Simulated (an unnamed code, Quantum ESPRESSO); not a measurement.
**AlN [001], zinc blende: uniaxial strain and lateral response**

The c axis is held at a set length while the cell relaxes sideways. How do the lateral strain and the stress follow? The strained cell has c along the load; unstrained it is a = 3.0947 Å, b = 3.0947 Å, c = 4.3766 Å, α = 90.00°, β = 90.00°, γ = 90.00°, with 4 atoms.

Calculated with Quantum ESPRESSO 7.5, PBEsol, PseudoDojo 0.4.1 norm-conserving potentials, cutoff 1170 eV, Fermi–Dirac smearing 0.02 eV, k-mesh 9×9×6, no spin polarisation, no spin-orbit coupling.

Relaxed positions at 0 %:

```
atom       x       y       z
  Al  0.0000  0.0000  0.0000
  Al  0.5000  0.5000  0.5000
   N  0.5000  0.0000  0.7500
   N  0.0000  0.5000  0.2500
```

| ε_c (%) | a (Å) | c (Å) | ε_a (%) | σ (GPa, tension positive) |
| --- | --- | --- | --- | --- |
| −3 | 3.1293 | 4.2453 | 1.117 | −4.64 |
| −2 | 3.1175 | 4.2891 | 0.735 | −3.23 |
| −1 | 3.1059 | 4.3329 | 0.362 | −1.69 |
| 0 | 3.0947 | 4.3766 | 0.000 | −0.01 |
| 1 | 3.0841 | 4.4204 | −0.344 | 1.83 |
| 3 | 3.0637 | 4.5079 | −1.005 | 5.87 |

**Question.** Fit both responses and give the free strain and the stress at +2 %, a row left out above.

Least squares with y = y0 + y1 ε + y2 ε² (ε in %) gives ε_a = 0.002 + (−0.3537) ε + (0.0060) ε² and σ = 0.00 + (1.752) ε + (0.069) ε² GPa. The linear terms put the ratio of free to applied strain at −0.354 and the Young modulus at 175 GPa.

At +2 % the free strain comes out as −0.681 %. The run itself gives −0.682 %, so the estimate misses by 0.001 %, a rounding's worth.

The stress comes out as 3.78 GPa. The run itself gives 3.78 GPa, so the estimate misses by 0.00 GPa, a rounding's worth.

Along a cube axis ν = C12/(C11 + C12) and Y = (C11 − C12)(C11 + 2C12)/(C11 + C12), so C11 = Y(1 − ν)/[(1 + ν)(1 − 2ν)] = 286 GPa and C12 = 157 GPa.

The positive ε² term means that the crystal stiffens in tension.

The same fit over all rows at other levels or in other programs gives the strain ratio = −0.354 with PBEsol (unnamed code) and −0.355 with PBEsol (Quantum ESPRESSO, GBRV).

Measured cost of this study's runs, whether or not they are used above (PBEsol, AlN), on shared hosts:

| program | run | atoms | k-mesh | cutoff | hardware | runs | wall time |
| --- | --- | --- | --- | --- | --- | --- | --- |
| unnamed code | cell relaxation | 2 | 11×11×11 | 600 eV | 4 threads of Arm Neoverse V1 | 1 | 2.3 s |
| unnamed code | cell relaxation and bands | 4 | 9×9×6 | 600 eV | 4 threads of Arm Neoverse V1 | 7 | 7 to 9.8 s each |

[Logs are printed without paths, hosts, clocks, repeated set-up lines and the standing remarks that a program may print on its own settings, such as how far it seeks lower states.]
